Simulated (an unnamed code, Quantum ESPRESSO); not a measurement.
# Thickness dependence of 1T-SnS2, part 6 of 8

Aim: screening, gap and ionisation potential of 1T-SnS2 against the number of layers.

Quantum ESPRESSO 7.5; plane-wave DFT, PBEsol, GBRV ultrasoft pseudopotentials; geometry by the unnamed code with PAW datasets.

So far. Step 13 (Electrostatic potential, 2 layers): The slope in the vacuum is 0.100 eV/Å for an applied 0.10 V/Å, as it should be. Step 14 (Bands along a path, 2 layers: no field): Along this path the valence top lies between Γ and M and the conduction bottom at M.

## (16) Geometry from the unnamed code, 3 layers

Level of this step: plane-wave DFT, PBE-D3(BJ), unnamed-code PAW (unnamed code).

System of this step: 1T-SnS2, 3 layers, AA stacking. The cell holds 9 atoms: 6 S and 3 Sn. Cell: a = 3.700 Å, b = 3.700 Å, c = 29.046 Å, α = 90.0°, β = 90.0°, γ = 120.0°. It derives from SnS2. Vacuum lies along c.

Input file input.yaml:

```yaml
crystal:
  lattice:
    - [3.7, 0.0, 0.0]
    - [-1.85, 3.204293994, 0.0]
    - [0.0, 0.0, 29.045500528]
  atoms:
    - { symbol: S, position: [0.6666666667, 0.3333333333, 0.2926442941] }
    - { symbol: Sn, position: [0.0, 0.0, 0.3238912482] }
    - { symbol: S, position: [0.3333333333, 0.6666666667, 0.3551382023] }
    - { symbol: S, position: [0.6666666667, 0.3333333333, 0.4687530459] }
    - { symbol: Sn, position: [0.0, 0.0, 0.5] }
    - { symbol: S, position: [0.3333333333, 0.6666666667, 0.5312469541] }
    - { symbol: S, position: [0.6666666667, 0.3333333333, 0.6448617977] }
    - { symbol: Sn, position: [0.0, 0.0, 0.6761087518] }
    - { symbol: S, position: [0.3333333333, 0.6666666667, 0.7073557059] }
kpoints:
  mp_grid: { grid: [12, 12, 1] }
hamiltonian:
  xc: pbe
  dispersion: d3bj
scf:
  occupations: { method: fermi_dirac, width: 0.05 }
  convergence: { dr2_threshold: 1.0e-08 }
efield:
  axis: 3
  dipole_correction: true
  ramp_position: 0.97
  ramp_width: 0.04
relax:
  f_tol: 0.01
  cell: { fix: [c, alpha, beta] }
output:
  write_potential: true
  write_density: true
  volumetric_format: npy
```

The run is started by

```bash
> dft run input.yaml --threads 4 --pin off --max-ram 8192MiB --backend cpu --events-out ev --progress --plain --runs-dir out
```

Numbers of over 12 decimals in the logs are rounded to 6 here.

The log of the run:

```text
[...]
Crystal: 9 atoms, lattice volume = 344.360 Å³
Basis set: ecut = 420 eV, 6781 PW (Γ), exchange–correlation on 50×50×400 points (8 copies of the dense FFT grid, shifted against one another)
Bands: 48, of which v1, the nominal top of the filled ones, is band 39 counted from 1 (38 counted from 0)
Symmetry: 6 space group operations
k-points: 19 of 144 (time reversal used)
[...]
SCF iter   1: F=—  HF=-23480.439037 eV  |F-HF|=—  |Δ(HF+E_count)|=         —  Δρ=3.08e-3  dr2=4.75e-2  ethr=1.77e-3  p=0.000 e·Å  D=8.50e-5 V/Å  ΔV_dip=-0.00 eV  dr2_dipole=4.91e-10  V_vac-E_F(+/−)=5.18/5.18 eV  ⟨swp⟩=12.9  Hψ=5752  notcnv=0  defer=5
[...]
SCF iter   8: F=-23480.418897 eV  HF=-23480.418897 eV  |F-HF|=5.97e-10  |Δ(HF+E_count)|=   5.53e-8  Δρ=1.07e-6  dr2=7.49e-9  ethr=1.28e-11  p=0.000 e·Å  D=3.98e-6 V/Å  ΔV_dip=-0.00 eV  dr2_dipole=6.57e-10  V_vac-E_F(+/−)=5.02/5.02 eV  ⟨swp⟩=10.9  Hψ=7131  notcnv=0
SCF 1 converged in 8 iterations: F = -23480.418897 eV  dr2 = 7.49e-9
[...]
relax step   1: F+E_penalty+E_count = -23480.41889667 eV  Δ(F+E_penalty+E_count) = +0.000e0 eV  max|allowed force component| = 6.172e0 eV/Å  Δτ_max = 0.0000 Å  P = +21.942 GPa  Ω = 344.360 Å³  fix = [c, alpha, beta]  reactions: c +15.032 GPa  (8 SCF iters, accepted)
Crystal: 9 atoms, lattice volume = 365.942 Å³
Basis set: ecut = 420 eV, 7141 PW (Γ), exchange–correlation on 50×50×400 points (8 copies of the dense FFT grid, shifted against one another)
[...]
SCF iter  10: F=-23487.759921 eV  HF=-23487.759921 eV  |F-HF|=4.80e-9  |Δ(HF+E_count)|=   1.52e-9  Δρ=5.56e-7  dr2=4.39e-9  ethr=1.28e-11  p=-0.000 e·Å  D=-5.35e-6 V/Å  ΔV_dip=0.00 eV  dr2_dipole=1.82e-9  V_vac-E_F(+/−)=5.64/5.64 eV  ⟨swp⟩=7.9  Hψ=6392  notcnv=0
SCF 2 converged in 10 iterations: F = -23487.759921 eV  dr2 = 4.39e-9
[...]
relax step   2: F+E_penalty+E_count = -23487.75992065 eV  Δ(F+E_penalty+E_count) = -7.341e0 eV  max|allowed force component| = 3.007e0 eV/Å  Δτ_max = 0.1999 Å  P = +7.224 GPa  Ω = 365.942 Å³  energy of the carried Pulay correction = -7.087e-3 eV  fix = [c, alpha, beta]  reactions: c +8.609 GPa  (10 SCF iters, accepted)
Crystal: 9 atoms, lattice volume = 360.183 Å³
Basis set: ecut = 420 eV, 7069 PW (Γ), exchange–correlation on 50×50×400 points (8 copies of the dense FFT grid, shifted against one another)
[...]
SCF iter  10: F=-23490.166622 eV  HF=-23490.166622 eV  |F-HF|=2.13e-9  |Δ(HF+E_count)|=   2.73e-8  Δρ=1.09e-6  dr2=7.14e-9  ethr=1.28e-11  p=0.000 e·Å  D=4.27e-6 V/Å  ΔV_dip=-0.00 eV  dr2_dipole=1.04e-9  V_vac-E_F(+/−)=5.65/5.65 eV  ⟨swp⟩=10.3  Hψ=6608  notcnv=0
SCF 3 converged in 10 iterations: F = -23490.166622 eV  dr2 = 7.14e-9
relax step   3: F+E_penalty+E_count = -23490.16662237 eV  Δ(F+E_penalty+E_count) = -2.407e0 eV  max|allowed force component| = 1.386e0 eV/Å  Δτ_max = 0.1946 Å  P = +2.465 GPa  Ω = 360.183 Å³  energy of the carried Pulay correction = -5.238e-3 eV  fix = [c, alpha, beta]  reactions: c +5.178 GPa  (10 SCF iters, accepted)
[...]
relax step   4: F+E_penalty+E_count = -23490.73480723 eV  Δ(F+E_penalty+E_count) = -5.682e-1 eV  max|allowed force component| = 1.764e-1 eV/Å  Δτ_max = 0.1944 Å  P = +0.550 GPa  Ω = 347.330 Å³  energy of the carried Pulay correction = -1.001e-3 eV  fix = [c, alpha, beta]  reactions: c +1.622 GPa  (12 SCF iters, accepted)
[...]
relax step   5: F+E_penalty+E_count = -23490.85275107 eV  Δ(F+E_penalty+E_count) = -1.179e-1 eV  max|allowed force component| = 1.248e-1 eV/Å  Δτ_max = 0.2000 Å  P = +0.165 GPa  Ω = 345.217 Å³  energy of the carried Pulay correction = -2.899e-4 eV  fix = [c, alpha, beta]  reactions: c +0.973 GPa  (12 SCF iters, accepted)
[...]
relax step   6: F+E_penalty+E_count = -23490.92302087 eV  Δ(F+E_penalty+E_count) = -7.027e-2 eV  max|allowed force component| = 7.679e-2 eV/Å  Δτ_max = 0.1962 Å  P = +0.092 GPa  Ω = 341.688 Å³  energy of the carried Pulay correction = +9.083e-4 eV  fix = [c, alpha, beta]  reactions: c +0.521 GPa  (10 SCF iters, accepted)
[...]
relax step   7: F+E_penalty+E_count = -23490.95411199 eV  Δ(F+E_penalty+E_count) = -3.109e-2 eV  max|allowed force component| = 2.146e-2 eV/Å  Δτ_max = 0.1922 Å  P = +0.136 GPa  Ω = 338.438 Å³  energy of the carried Pulay correction = +2.023e-3 eV  fix = [c, alpha, beta]  reactions: c +0.198 GPa  (10 SCF iters, accepted)
[...]
relax step   8: F+E_penalty+E_count = -23490.95782926 eV  Δ(F+E_penalty+E_count) = -3.717e-3 eV  max|allowed force component| = 6.823e-3 eV/Å  Δτ_max = 0.0729 Å  P = +0.083 GPa  Ω = 338.243 Å³  energy of the carried Pulay correction = +2.090e-3 eV  fix = [c, alpha, beta]  reactions: c +0.094 GPa  (10 SCF iters, accepted)
[...]
relax step   9: F+E_penalty+E_count = -23490.95813034 eV  Δ(F+E_penalty+E_count) = -3.011e-4 eV  max|allowed force component| = 2.341e-3 eV/Å  Δτ_max = 0.0246 Å  P = +0.031 GPa  Ω = 338.422 Å³  energy of the carried Pulay correction = +2.029e-3 eV  fix = [c, alpha, beta]  reactions: c +0.037 GPa  (8 SCF iters, accepted)
[...]
SCF iter   4: F=-23490.957215 eV  HF=-23490.957215 eV  |F-HF|=4.29e-9  |Δ(HF+E_count)|=  2.04e-10  Δρ=8.81e-7  dr2=4.01e-9  ethr=1.28e-11  p=-0.000 e·Å  D=-3.48e-6 V/Å  ΔV_dip=0.00 eV  dr2_dipole=1.16e-9  V_vac-E_F(+/−)=5.91/5.91 eV  ⟨swp⟩=12.0  Hψ=7214  notcnv=0
SCF 10 converged in 4 iterations: F = -23490.957215 eV  dr2 = 4.01e-9
relax step  10: F+E_penalty+E_count = -23490.95721469 eV  Δ(F+E_penalty+E_count) = +9.156e-4 eV  max|allowed force component| = 2.523e-3 eV/Å  Δτ_max = 0.0000 Å  P = +0.000 GPa  Ω = 338.422 Å³  fix = [c, alpha, beta]  reactions: c +0.008 GPa  stress off target by 3.32e-3 GPa on what of the cell is left free  SCF on the basis re-selected at this cell (its energy is not comparable with the rows above)  (4 SCF iters)
[...]
SCF converged after 4 iterations
Free energy (F): -23490.957215 eV
[...]
Internal energy: -23490.957215 eV  (E = F + TS)
E sigma→0 (E₀):  -23490.957215 eV
Entropy (-TS):   -0.000000 eV (-0.000 meV/atom)
Fermi energy:    1.998053 eV
Dipole field:    D = 0.000032 V/Å  (p = 0.000059 e·Å, saw-weighted, corrected)
Work function:   Φ+ = 5.9103 eV   Φ− = 5.9112 eV
[...]
--- Forces (eV/Å), atoms counted from 1 ---
  atom   1  S      0.00000000    -0.00000000    -0.00237917
  atom   2  Sn    -0.00000000     0.00000000    -0.00105115
  atom   3  S      0.00000000     0.00000000     0.00203276
  atom   4  S      0.00000000    -0.00000000    -0.00252365
  atom   5  Sn    -0.00000000     0.00000000     0.00004857
  atom   6  S      0.00000000     0.00000000     0.00250826
  atom   7  S      0.00000000    -0.00000000    -0.00209550
  atom   8  Sn     0.00000000    -0.00000000     0.00109270
  atom   9  S      0.00000000     0.00000000     0.00235711
  max |Σ_I F_I| component: 1.01e-5 eV/Å
--- Stress (GPa, compression-positive) ---
       -0.003324       0.000000      -0.000000
       -0.000000      -0.003324       0.000000
       -0.000000       0.000000       0.007527
  P = ⅓ Tr σ = 0.0003 GPa (0.003 kbar)
--- Band table (eV; the first three rows and the last of 19) ---
  k-point 0: bands = [... 35 lower, 1.0209, 1.0349, 1.0602, 1.0602, 3.2678, 3.7185, 4.1639, 4.9303, ... 5 higher]
  k-point 1: bands = [... 35 lower, 1.0049, 1.0890, 1.1305, 1.1375, 3.6736, 3.9514, 4.2160, 5.3202, ... 5 higher]
  k-point 2: bands = [... 35 lower, 0.9989, 1.1070, 1.1549, 1.1794, 3.9250, 4.0667, 4.2032, 5.7398, ... 5 higher]
  k-point 18: bands = [... 35 lower, 0.4705, 0.4705, 0.8646, 0.8646, 3.3663, 3.7627, 4.1536, 6.7896, ... 5 higher]
--- Relaxed structure (9 steps of the walk, 9 accepted, 1 SCFs on fresh bases) ---
[...]
cell:  # Å, volume = 338.4216 Å³
    - [3.667957, 0, 0]
    - [-1.833979, 3.176544, 0]
    - [0, 0, 29.045500528]
  atoms:
    - { symbol: S, position: [0.666667, 0.333333, 0.248906] }
    - { symbol: Sn, position: [-1.391963466449142e-17, 0, 0.299934] }
    - { symbol: S, position: [0.333333, 0.666667, 0.350876] }
    - { symbol: S, position: [0.666667, 0.333333, 0.449089] }
    - { symbol: Sn, position: [0, 0, 0.499999] }
    - { symbol: S, position: [0.333333, 0.666667, 0.550909] }
    - { symbol: S, position: [0.666667, 0.333333, 0.649126] }
    - { symbol: Sn, position: [1.3920326993999088e-17, 0, 0.700067] }
    - { symbol: S, position: [0.333333, 0.666667, 0.751095] }
```

Run time: 89 s. Hardware: 4 threads of Arm Neoverse V1, shared host; peak memory 0.96 GiB; 5.8 min of CPU time.

Step by step:

```
step  energy less that of the first step (eV)  largest force component (eV/Å)  pressure (GPa)  volume (Å³)
   1                                   0.0000                          6.1723           21.94       344.36
   2                                  -7.3410                          3.0072            7.22       365.94
   3                                  -9.7477                          1.3859            2.47       360.18
   4                                 -10.3159                          0.1764            0.55       347.33
   5                                 -10.4339                          0.1248            0.17       345.22
   6                                 -10.5041                          0.0768            0.09       341.69
   7                                 -10.5352                          0.0215            0.14       338.44
   8                                 -10.5389                          0.0068            0.08       338.24
   9                                 -10.5392                          0.0023            0.03       338.42
 10*                                 -10.5383                          0.0025            0.00       338.42
```

Relaxation steps marked * repeat the geometry before them on a plane-wave basis chosen anew for their cell, so energy and pressure can jump there.

```
cell as run  before  after  change
      a (Å)   3.700  3.668  -0.9 %
      b (Å)   3.700  3.668  -0.9 %
```

The atoms that moved most (Å, along periodic axes as changes of fractional coordinates times the final cell, across vacuum about the mean position):

```
atom     dx     dy      dz  length
  S9  0.000  0.000   1.270   1.270
  S1  0.000  0.000  -1.270   1.270
 Sn8  0.000  0.000   0.696   0.696
 Sn2  0.000  0.000  -0.696   0.696
  S4  0.000  0.000  -0.571   0.571
  S6  0.000  0.000   0.571   0.571
  S7  0.000  0.000   0.124   0.124
  S3  0.000  0.000  -0.124   0.124
```

Final coordinates:

```cif
data_structure
_symmetry_space_group_name_H-M 'P 1'
_symmetry_Int_Tables_number 1
_cell_length_a 3.6680
_cell_length_b 3.6680
_cell_length_c 29.0455
_cell_angle_alpha 90.000
_cell_angle_beta 90.000
_cell_angle_gamma 120.000
_cell_volume 338.42
loop_
_atom_site_label
_atom_site_type_symbol
_atom_site_fract_x
_atom_site_fract_y
_atom_site_fract_z
_atom_site_occupancy
S1 S 0.66667 0.33333 0.24891 1
Sn2 Sn 0.00000 0.00000 0.29993 1
S3 S 0.33333 0.66667 0.35088 1
S4 S 0.66667 0.33333 0.44909 1
Sn5 Sn 0.00000 0.00000 0.50000 1
S6 S 0.33333 0.66667 0.55091 1
S7 S 0.66667 0.33333 0.64913 1
Sn8 Sn 0.00000 0.00000 0.70007 1
S9 S 0.33333 0.66667 0.75109 1
```

Read from the output:

```
free energy                                                      : -23490.9572 eV
Fermi energy                                                     : 1.998 eV
gap by band count                                                : 1.484 eV
dipole along the normal                                          : 5.94e-5 e·Å
vacuum level at the upper face over a Fermi level inside the gap : 5.910 eV
vacuum level at the lower face over a Fermi level inside the gap : 5.911 eV
```

## (17) SCF with pw.x, 3 layers: no field

Level of this step: plane-wave DFT, PBEsol, GBRV ultrasoft pseudopotentials (Quantum ESPRESSO 7.5).

Input file n3.f0.in:

```
&control
  prefix = 'n3.f0'
  outdir = './out'
  pseudo_dir = './pseudo'
  calculation = 'scf'
  tprnfor = .true.
  tefield = .true.
  dipfield = .true.
/
&system
  ibrav = 0
  nat = 9
  ntyp = 2
  ecutwfc = 40
  ecutrho = 200
  occupations = 'smearing'
  smearing = 'fd'
  degauss = 0.004
  edir = 3
  emaxpos = 0.97
  eopreg = 0.04
  eamp = 0.0
  nbnd = 43
/
&electrons
  conv_thr = 1e-09
  mixing_beta = 0.4
  electron_maxstep = 120
  mixing_mode = 'plain'
/
ATOMIC_SPECIES
  S   32.0600  s_pbesol_v1.4.uspp.F.UPF
  Sn  118.7100  sn_pbesol_v1.4.uspp.F.UPF
CELL_PARAMETERS angstrom
  3.66795727618964 -0.00000000000000 -0.00000000000000
  -1.83397863809482 3.17654418117621 0.00000000000000
  -0.00000000000000 -0.00000000000000 29.04550052800000
ATOMIC_POSITIONS crystal
  S   0.666666666667 0.333333333333 0.248906475841
  Sn  -0.000000000000 0.000000000000 0.299934287229
  S   0.333333333333 0.666666666667 0.350875702609
  S   0.666666666667 0.333333333333 0.449088526757
  Sn  -0.000000000000 0.000000000000 0.499998784624
  S   0.333333333333 0.666666666667 0.550909046008
  S   0.666666666667 0.333333333333 0.649125538951
  Sn  0.000000000000 -0.000000000000 0.700066904333
  S   0.333333333333 0.666666666667 0.751094733649
K_POINTS automatic
  12 12 1 0 0 0
```

The run is started by

```bash
> OMP_NUM_THREADS=1 mpirun -n 4 pw.x -nk 4 -in n3.f0.in > n3.f0.out
```

The log of the run:

```text
[banner, memory and clock lines left out]
Program PWSCF v.7.5 starts
[...]
number of electrons       =        78.00
     number of Kohn-Sham states=           43
     kinetic-energy cutoff     =      40.0000  Ry
     charge density cutoff     =     200.0000  Ry
[...]
number of k points=    74  Fermi-Dirac smearing, width (Ry)=  0.0040
[...]
Dense  grid:   109183 G-vectors     FFT dimensions: (  32,  32, 250)
[...]
negative rho (up, down):  1.907E-04 0.000E+00
[...]
Starting wfcs are   51 randomized atomic wfcs
[...]
negative rho (up, down):  7.684E-07 0.000E+00
[...]
estimated scf accuracy    <       1.59988815 Ry
[...]
negative rho (up, down):  4.742E-08 0.000E+00
[...]
estimated scf accuracy    <       0.20886446 Ry
[...]
negative rho (up, down):  1.836E-07 0.000E+00
[...]
estimated scf accuracy    <       0.03090754 Ry
[...]
negative rho (up, down):  5.021E-07 0.000E+00
[...]
estimated scf accuracy    <       0.01888039 Ry
[...]
negative rho (up, down):  1.848E-05 0.000E+00
[...]
estimated scf accuracy    <       0.00612493 Ry
[...]
negative rho (up, down):  3.159E-05 0.000E+00
[...]
estimated scf accuracy    <       0.00888702 Ry
[...]
negative rho (up, down):  3.620E-05 0.000E+00
[...]
estimated scf accuracy    <       0.00052838 Ry
[...]
negative rho (up, down):  4.316E-05 0.000E+00
[...]
estimated scf accuracy    <       0.00010249 Ry
[...]
negative rho (up, down):  4.477E-05 0.000E+00
[...]
estimated scf accuracy    <       0.00009439 Ry
[...]
negative rho (up, down):  4.586E-05 0.000E+00
[...]
estimated scf accuracy    <       0.00006377 Ry
[...]
negative rho (up, down):  4.639E-05 0.000E+00
[...]
estimated scf accuracy    <       0.00001650 Ry
[...]
negative rho (up, down):  4.713E-05 0.000E+00
[...]
estimated scf accuracy    <       0.00000436 Ry
[...]
negative rho (up, down):  4.741E-05 0.000E+00
[...]
estimated scf accuracy    <       0.00000081 Ry
[...]
negative rho (up, down):  4.755E-05 0.000E+00
[...]
estimated scf accuracy    <       0.00000008 Ry
[...]
negative rho (up, down):  4.765E-05 0.000E+00
[...]
estimated scf accuracy    <       0.00000005 Ry
[...]
negative rho (up, down):  4.772E-05 0.000E+00
[...]
estimated scf accuracy    <          6.1E-09 Ry
[...]
negative rho (up, down):  4.775E-05 0.000E+00
[...]
estimated scf accuracy    <          4.7E-09 Ry
[...]
negative rho (up, down):  4.776E-05 0.000E+00
[...]
Total length         52.6925 bohr
[...]
estimated scf accuracy    <          2.7E-09 Ry
[...]
negative rho (up, down):  4.779E-05 0.000E+00
[...]
Computed dipole along edir(3) :
        Dipole               -0.0001 Ry au,         -0.0002 Debye
        Dipole field         -0.0000 Ry au,
        Potential amp.        0.0000 Ry
        Total length         52.6925 bohr
[...]
the Fermi energy is     1.9301 ev
!    total energy              =    -621.06532861 Ry
     estimated scf accuracy    <          1.6E-10 Ry
     smearing contrib. (-TS)   =      -0.00000007 Ry
     internal energy E=F+TS    =    -621.06532854 Ry
[...]
one-electron contribution =   -3206.53915217 Ry
     hartree contribution      =    1633.31645741 Ry
     xc contribution           =    -177.95514588 Ry
     ewald contribution        =    1130.11251210 Ry
     electric field correction =       0.00000000 Ry
     convergence has been achieved in  19 iterations
     negative rho (up, down):  4.779E-05 0.000E+00
[...]
Total force =     0.015046     Total SCF correction =     0.000056
[...]
```

This step gave:

| Quantity | Value |
| --- | --- |
| free energy | -8450.0243 eV |
| Fermi energy | 1.930 eV |
| dipole along the normal | -4.16e-5 e·Å |
| valence top, on the run's zero | 1.197 eV |
| conduction bottom, on the run's zero | 2.591 eV |
| gap by band count | 1.394 eV |

## (18) Electrostatic potential, 3 layers

Input file n3.f0.pot.in:

```
&inputpp
  prefix = 'n3.f0'
  outdir = './out'
  filplot = 'n3.f0.pot.dat'
  plot_num = 11
/
```

The run is started by

```bash
> OMP_NUM_THREADS=1 mpirun -n 4 pp.x -in n3.f0.pot.in > n3.f0.pot.out
```

This step gave:

* slope of the potential above: 5.03e-5 eV/Å
* upper vacuum line continued to the top atoms, over the valence top: 6.680 eV
* slope of the potential below: -2.65e-5 eV/Å
* lower vacuum line continued to the bottom atoms, over the valence top: 6.679 eV
* vacuum level at the upper face over the valence top of the mesh: 6.680 eV
* vacuum level at the lower face over the valence top of the mesh: 6.679 eV

[end of part 6 of 8]

[Logs are printed without paths, hosts, clocks, repeated set-up lines and the standing remarks that a program may print on its own settings, such as how far it seeks lower states.]

[Hosts, paths, dates, database ids (printed as entryN), source tags and the programs' standing remarks are cut or masked in the printed files.]

[Maps of the electrostatic potential energy from the unnamed code leave out the sawtooth potential of an applied field or a dipole correction, so their vacuum need not be flat; planar profiles and work functions include it.]
